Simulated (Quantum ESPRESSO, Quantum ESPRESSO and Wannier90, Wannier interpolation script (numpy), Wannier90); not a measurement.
**Turning the moments of 2H RuFBr monolayer**

Aim: see how the Hall vector of 2H RuFBr monolayer follows the direction of the moments.

Method: PBE with U = 2 eV on Ru, plane waves, spinors with spin–orbit coupling; Wannier interpolation, in Quantum ESPRESSO and Wannier90.

Most raw output is cut from this account.

### 1. Starting point

The cell holds 3 atoms: 1 Ru, 1 F and 1 Br. Cell: a = 2.988 Å, b = 2.988 Å, c = 15.950 Å, α = 90.0°, β = 90.0°, γ = 120.0°. own sheet built from covalent radii, 13 A of vacuum; start for a relaxation. Vacuum lies along c.

 

### 2. Coarse relaxation

The built sheet is only a guess, so atoms and in-plane cell are relaxed first, cheaply: no spin–orbit coupling and a coarse mesh. The height of the cell is held.

relax.in reads:

```
&control
  calculation = 'vc-relax', prefix = 'w', outdir = './tmp', pseudo_dir = './pseudo', forc_conv_thr = 2e-03, etot_conv_thr = 1e-5, nstep = 45
/
&system
  ibrav = 0, nat = 3, ntyp = 3
  ecutwfc = 76
  occupations = 'smearing', smearing = 'fd', degauss = 0.003675
  nspin = 2
  starting_magnetization(1) = 0.188
/
&electrons
  conv_thr = 1e-09, mixing_beta = 0.4, electron_maxstep = 100
/
&ions
/
&cell
  cell_dofree = '2Dxy', press_conv_thr = 2.0
/
CELL_PARAMETERS angstrom
 2.9875300000 0.0000000000 0.0000000000
 -1.4937650000 2.5872770000 0.0000000000
 0.0000000000 0.0000000000 15.9500000000
ATOMIC_SPECIES
 Ru 1.0 Ru.upf
 F 1.0 F.upf
 Br 1.0 Br.upf
ATOMIC_POSITIONS crystal
 Ru 0.0000000000 0.0000000000 0.5201315600
 F 0.3333333300 0.6666666700 0.5822796600
 Br 0.3333333300 0.6666666700 0.3975887800
K_POINTS automatic
 6 6 1 0 0 0
HUBBARD ortho-atomic
 U Ru-4d 2.0
```

Command:

```
OMP_NUM_THREADS=1 mpirun -n 4 pw.x -nk 4 -in relax.in > relax.out
```

The job ended after 97 s (4 MPI ranks of AMD EPYC 9R45, shared host).

Over 12 geometries the lattice constant goes from 2.988 to 3.308 Å and the thickness between the outer atoms from 2.95 to 3.15 Å; the total force ends at 0.0031 eV/Å.

### 3. Relaxation

A finer mesh and a tighter force limit carry the relaxation on; a new start also renews the basis for the changed cell.

relax.in reads:

```
&control
  calculation = 'vc-relax', prefix = 'w', outdir = './tmp', pseudo_dir = './pseudo', forc_conv_thr = 4e-04, etot_conv_thr = 1e-5, nstep = 45
/
&system
  ibrav = 0, nat = 3, ntyp = 3
  ecutwfc = 76
  occupations = 'smearing', smearing = 'fd', degauss = 0.003675
  nspin = 2
  starting_magnetization(1) = 0.188
/
&electrons
  conv_thr = 1e-09, mixing_beta = 0.4, electron_maxstep = 100
/
&ions
/
&cell
  cell_dofree = '2Dxy', press_conv_thr = 0.5
/
CELL_PARAMETERS angstrom
 3.3081915106 0.0000000000 0.0000000000
 -1.6540957553 2.8649778887 0.0000000000
 0.0000000000 0.0000000000 15.9500000000
ATOMIC_SPECIES
 Ru 1.0 Ru.upf
 F 1.0 F.upf
 Br 1.0 Br.upf
ATOMIC_POSITIONS crystal
 Ru -0.0000000000 -0.0000000000 0.5126914191
 F 0.3333333333 0.6666666667 0.5924526941
 Br 0.3333333333 0.6666666667 0.3948558867
K_POINTS automatic
 8 8 1 0 0 0
HUBBARD ortho-atomic
 U Ru-4d 2.0
```

Elapsed: 1.8 min, on 4 MPI ranks.

Over 12 geometries the lattice constant goes from 3.308 to 3.465 Å and the thickness between the outer atoms from 3.15 to 3.02 Å; the total force ends at 0.009 eV/Å.

### 4. SCF on spinors, Quantum ESPRESSO

Without spin–orbit coupling the anomalous Hall conductivity of a collinear magnet vanishes, so the run uses two-component states. It also sets the energy scale for the windows of the Wannier step. With the coupling on, the direction of the moments lowers the symmetry and decides which components may be finite.

Starting order: parallel moments, majority spin along (0.00, 0.00, 1.00).

scf.in reads:

```
&control
  calculation = 'scf', prefix = 'w', outdir = './tmp', pseudo_dir = './pseudo'
/
&system
  ibrav = 0, nat = 3, ntyp = 3
  ecutwfc = 71
  occupations = 'smearing', smearing = 'fd', degauss = 0.003675
  nbnd = 39
  noncolin = .true., lspinorb = .true.
  starting_magnetization(1) = 0.188, angle1(1) = 0.0000, angle2(1) = 0.0000
/
&electrons
  conv_thr = 1e-09, mixing_beta = 0.4, mixing_mode = 'plain', electron_maxstep = 100
/
CELL_PARAMETERS angstrom
 3.46534661 0.00000000 0.00000000
 -1.73267331 3.00107820 0.00000000
 0.00000000 0.00000000 15.95000000
ATOMIC_SPECIES
 Ru 1.0 Ru.upf
 F 1.0 F.upf
 Br 1.0 Br.upf
ATOMIC_POSITIONS crystal
 Ru -0.00000000 -0.00000000 0.51304213
 F 0.33333333 0.66666667 0.58800549
 Br 0.33333333 0.66666667 0.39895238
K_POINTS automatic
 7 7 1 0 0 0
HUBBARD ortho-atomic
 U Ru-4d 2.0
```

Command:

```
OMP_NUM_THREADS=1 mpirun -n 4 pw.x -nk 4 -in scf.in > scf.out
```

The job ended after 34 s (4 MPI ranks).

Numbers from this step:

- Fermi energy: -1.334 eV
- magnetization: 0, 0, 3.97 μB
- absolute magnetization: 3.98 μB

The run ends ferromagnetic, in the typed pattern.

### 5. Non-self-consistent run

This interface needs every point of a uniform mesh, without symmetry, and many empty states for the outer window.

nscf.in reads:

```
&control
  calculation = 'nscf', prefix = 'w', outdir = './tmp', pseudo_dir = './pseudo', verbosity = 'low'
/
&system
  ibrav = 0, nat = 3, ntyp = 3
  ecutwfc = 71
  occupations = 'smearing', smearing = 'fd', degauss = 0.003675
  nbnd = 102
  noncolin = .true., lspinorb = .true.
  starting_magnetization(1) = 0.188, angle1(1) = 0.0000, angle2(1) = 0.0000
  nosym = .true., noinv = .true.
/
&electrons
  conv_thr = 1e-09, mixing_beta = 0.4, mixing_mode = 'plain', electron_maxstep = 100, diago_full_acc = .true.
/
CELL_PARAMETERS angstrom
 3.46534661 0.00000000 0.00000000
 -1.73267331 3.00107820 0.00000000
 0.00000000 0.00000000 15.95000000
ATOMIC_SPECIES
 Ru 1.0 Ru.upf
 F 1.0 F.upf
 Br 1.0 Br.upf
ATOMIC_POSITIONS crystal
 Ru -0.00000000 -0.00000000 0.51304213
 F 0.33333333 0.66666667 0.58800549
 Br 0.33333333 0.66666667 0.39895238
K_POINTS crystal
25
 0.0000000000 0.0000000000 0.0000000000 0.04000000
 0.0000000000 0.2000000000 0.0000000000 0.04000000
 0.0000000000 0.4000000000 0.0000000000 0.04000000
 ... (the rest of the uniform mesh)
HUBBARD ortho-atomic
 U Ru-4d 2.0
```

Command:

```
OMP_NUM_THREADS=1 mpirun -n 4 pw.x -nk 4 -in nscf.in > nscf.out
```

The job ended after 2.1 min (4 MPI ranks).

### 6. Overlaps, projections and spin matrices

Overlaps between neighbouring points give spreads and the position operator; the spin matrices serve the spin current.

pw2wan.in reads:

```
&inputpp
  outdir = './tmp', prefix = 'w', seedname = 'w'
  write_mmn = .true., write_amn = .true., write_spn = .true., spn_formatted = .true.
/
```

Command:

```
OMP_NUM_THREADS=1 mpirun -n 4 pw2wannier90.x -in pw2wan.in > pw2wannier90.out
```

Wall time 18 s (4 MPI ranks).

### 7. Wannier90

The subspace is chosen for smoothness across the zone with the frozen states kept; with no localisation steps the functions are the projections of the trial orbitals on that subspace.

w.win reads:

```
num_wann = 28
num_bands = 94
exclude_bands = 1-8
dis_win_max = 21.29
dis_froz_max = 1.88
dis_num_iter = 40
dis_conv_tol = 1e-7
dis_mix_ratio = 0.8
num_iter = 0
conv_tol = 1e-6
conv_window = 4
num_print_cycles = 50
guiding_centres = true
spinors = true
spn_formatted = true
write_u_matrices = true
begin projections
f=-0.000000,-0.000000,0.513042:s;d
f=0.333333,0.666667,0.588005:s;p
f=0.333333,0.666667,0.398952:s;p
end projections
begin unit_cell_cart
ang
 3.46534661 0.00000000 0.00000000
 -1.73267331 3.00107820 0.00000000
 0.00000000 0.00000000 15.95000000
end unit_cell_cart
begin atoms_frac
Ru -0.00000000 -0.00000000 0.51304213
F 0.33333333 0.66666667 0.58800549
Br 0.33333333 0.66666667 0.39895238
end atoms_frac
mp_grid = 5 5 1
begin kpoints
 0.0000000000 0.0000000000 0.0000000000
 0.0000000000 0.2000000000 0.0000000000
 0.0000000000 0.4000000000 0.0000000000
 ... (the rest of the uniform mesh)
end kpoints
```

Command:

```
OMP_NUM_THREADS=1 mpirun -n 4 wannier90.x w > wannier90.out
```

Wannier90's subspace iteration was stopped at its cap, which is common practice; the check of the interpolation is the first test of the model.

Numbers from this step:

```yaml
gauge_invariant_spread: 23.82 Å²
diagonal_spread: 0.03957 Å²
off_diagonal_spread: 6.905 Å²
total_spread: 30.77 Å²
```

Interpolated by postw90 (geninterp) along a path through the zone, the model misses the run's bands near the Fermi energy by 9.5 meV r.m.s. (38 meV at most).

### 8. Berry-phase sums

Now the model is summed over the zone. Several meshes show the convergence; the finer ones use the symmetry of the state to skip equivalent points.

A script takes Wannier90's subspace and gauge as they are, with no iterations of its own, and reads the exact spin matrices. Pairs of states closer than 0.02 eV are damped in the spin and orbital sums (the key broadening serves the optics alone). Meshes are rounded to multiples of the Wannier mesh, and the results are averaged over the point group, which imposes its zeros and equalities. The cell holds 15.9 Å along the normal, vacuum included. Logs give S/cm of that cell; tables and results give the sheet's conductance, and components with a current or field along the normal have no meaning. The axis is that of the majority spin, which the programs print as a positive magnetization.

berry.in reads:

```
seed = w
model = wannier90
reduce_mesh = true
fermi_energy = -1.31215
temperature = 100
threads = 4
moments = -0.000 -0.000 2.808  0.000 -0.000 0.192  0.000 -0.000 0.295
meshes = 55 55 1  115 115 1  175 175 1
outer_window = -24.28 21.29
frozen_window = -24.28 1.88
broadening = 0.1
plane = -0.5 -0.5 -0.0  1 0 0  0 1 0
plane_points = 61
filled_bands = 22
```

Command:

```
python berry.py berry.in
```

It took 3.8 s on 4 threads; peak memory 0.19 GiB.

The model follows the run's bands within 1.69 eV of the Fermi energy to 9.5 meV r.m.s. and 38 meV at worst, inside the 50 and 400 meV that were set as limits.

On the meshes from coarse to fine the Hall conductance at 100 K reads -0.371, -0.371 and -0.371 e²/h. The last step changes it by under 1 %, so at the Fermi energy the sum has settled for this model.

On the meshes from coarse to fine the spin Hall component z:xy at 100 K reads -0.184, -0.184 and -0.184 (hbar/e) e²/h. The last step changes it by under 1 %, so at the Fermi energy the sum has settled for this model.

The flow of the hybrid Wannier centres of the lowest 22 bands gives Chern number 0.

T = 100 K, mesh [175, 175, 1]. Anomalous Hall conductivity, xy against shift of the Fermi energy, zero at the neutral filling:

| shift of the Fermi energy (eV) | anomalous Hall conductivity, xy (e²/h) |
| --- | --- |
| -1.50 | 0.098 |
| -1.35 | -0.156 |
| -1.20 | -0.31 |
| -1.05 | -0.531 |
| -0.95 | -0.832 |
| -0.80 | -0.392 |
| -0.65 | 1.12 |
| -0.50 | -0.82 |
| -0.35 | -0.537 |
| -0.20 | -0.29 |
| -0.05 | -0.298 |
| 0.00 | -0.371 |
| 0.05 | -0.394 |
| 0.20 | -0.399 |
| 0.35 | -0.224 |
| 0.50 | -0.138 |
| 0.65 | -0.1 |
| 0.80 | -0.232 |
| 0.95 | -0.725 |
| 1.05 | -0.903 |
| 1.20 | -0.95 |
| 1.35 | 0.085 |
| 1.50 | 0.231 |

T = 100 K, mesh [175, 175, 1]. The spin Hall conductivity, z:xy by shift of the Fermi energy, zero at the neutral filling:

| shift of the Fermi energy (eV) | spin Hall conductivity, z:xy ((hbar/e) e²/h) |
| --- | --- |
| -1.50 | 0.047 |
| -1.35 | 0.078 |
| -1.20 | 0.163 |
| -1.05 | 0.291 |
| -0.95 | 0.49 |
| -0.80 | 0.167 |
| -0.65 | 0.415 |
| -0.50 | 0.291 |
| -0.35 | 0.06 |
| -0.20 | -0.142 |
| -0.05 | -0.15 |
| 0.00 | -0.184 |
| 0.05 | -0.195 |
| 0.20 | -0.196 |
| 0.35 | -0.109 |
| 0.50 | -0.067 |
| 0.65 | -0.052 |
| 0.80 | -0.124 |
| 0.95 | -0.372 |
| 1.05 | -0.462 |
| 1.20 | -0.487 |
| 1.35 | 0.018 |
| 1.50 | 0.086 |

### 9. Self-consistent run, Quantum ESPRESSO

The moments are set along another axis, and the chain is run anew.

Starting order: parallel moments, majority spin along (1.00, 0.00, 0.00).

scf.in, as its differences from that of step 4:

```diff
@@ -9,3 +9,3 @@
   noncolin = .true., lspinorb = .true.
-  starting_magnetization(1) = 0.188, angle1(1) = 0.0000, angle2(1) = 0.0000
+  starting_magnetization(1) = 0.188, angle1(1) = 90.0000, angle2(1) = 0.0000
 /
```

Command:

```
OMP_NUM_THREADS=1 mpirun -n 4 pw.x -nk 4 -in scf.in > scf.out
```

Wall time 74 s (4 MPI ranks).

This step gave:

```yaml
fermi_energy: -1.341 eV
magnetization: 3.97, 0, 0 μB
absolute_magnetization: 3.99 μB
```

The run ends ferromagnetic, in the typed pattern.

### 10. Wannier90

Wannier90 is run for this member, with no localisation steps.

w.win, as its differences from that of step 7:

```diff
@@ -3,4 +3,4 @@
 exclude_bands = 1-8
-dis_win_max = 21.29
-dis_froz_max = 1.88
+dis_win_max = 21.28
+dis_froz_max = 1.96
 dis_num_iter = 40
```

Command:

```
OMP_NUM_THREADS=1 mpirun -n 4 wannier90.x w > wannier90.out
```

Wannier90's subspace iteration was stopped at its cap, which is common practice; the check of the interpolation is the first test of the model.

This step gave:

* gauge-invariant spread: 23.83 Å²
* diagonal spread: 0.02791 Å²
* off-diagonal spread: 6.947 Å²
* total spread: 30.80 Å²

Interpolated by postw90 (geninterp) along a path through the zone, the model misses the run's bands near the Fermi energy by 8.8 meV r.m.s. (39 meV at most).

### 11. Interpolation on dense meshes

The same sums are made on Wannier90's model.

berry.in reads:

```
seed = w
model = wannier90
reduce_mesh = true
fermi_energy = -1.34804
temperature = 100
threads = 4
moments = 2.812 0.000 0.000  0.193 0.000 -0.000  0.294 0.000 -0.000
meshes = 55 55 1  115 115 1  175 175 1
outer_window = -24.28 21.28
frozen_window = -24.28 1.96
broadening = 0.1
plane = -0.5 -0.5 -0.0  1 0 0  0 1 0
plane_points = 61
filled_bands = 22
```

Command:

```
python berry.py berry.in
```

It took 6.3 s on 4 threads; peak memory 0.19 GiB; 19 s of CPU time.

The model follows the run's bands within 1.81 eV of the Fermi energy to 8.8 meV r.m.s. and 39 meV at worst, inside the 50 and 400 meV that were set as limits.

The flow of the hybrid Wannier centres of the lowest 22 bands gives Chern number 0.

The magnetic point group allows no Hall current in the plane, so the Hall and Nernst sums vanish at every filling.

### 12. Trends

| run | Hall conductance, xy (e²/h) | miss along the path near the Fermi energy, r.m.s. (eV) |
| --- | --- | --- |
| spin along (0.00, 0.00, 1.00) | -0.371 | 0.0095 |
| spin along (1.00, 0.00, 0.00) | 0 | 0.0088 |

| run | least direct gap of the model (eV) | Chern number |
| --- | --- | --- |
| spin along (0.00, 0.00, 1.00) | 0.079 | 0 |
| spin along (1.00, 0.00, 0.00) | 0.260 | 0 |

### 13. What came out

- Hall conductance, xy, spin along (0.00, 0.00, 1.00): -0.371 e²/h
- Hall conductance, xy, spin along (1.00, 0.00, 0.00): 0 e²/h

What this shows: The sheet's Hall conductance is -0.371 e²/h with the spin along the normal and 0 e²/h with it in the plane, where the symmetry of this direction forbids it at every filling. The Chern number of the lowest bands stays 0 over the series. The free energy is lowest for spin along (1.00, 0.00, 0.00), by 2.0 meV a cell; on these meshes that difference is a rough guide at best. Only the intrinsic part is computed; wherever there are carriers, scattering adds side-jump and skew parts of either sign. The typed magnetic state was kept; it was not shown to be the lowest, and a real sample may order otherwise.

[Logs and program files are shortened in this print: banners, set-up blocks, solver, clock and traceback lines can be left out without a mark of their own.]

[Logs are printed without paths, hosts, clocks, repeated set-up lines and the standing remarks that a program may print on its own settings, such as how far it seeks lower states.]

[Hosts, paths, dates, database ids (printed as entryN), source tags and the programs' standing remarks are cut or masked in the printed files.]

[Where a cell is said to come from a database of computed structures, the database is the Materials Project.]

[Lattice constants of own cells that a recipe calls measured were typed without a cited source.]

[This study's Quantum ESPRESSO runs used version 7.5.]
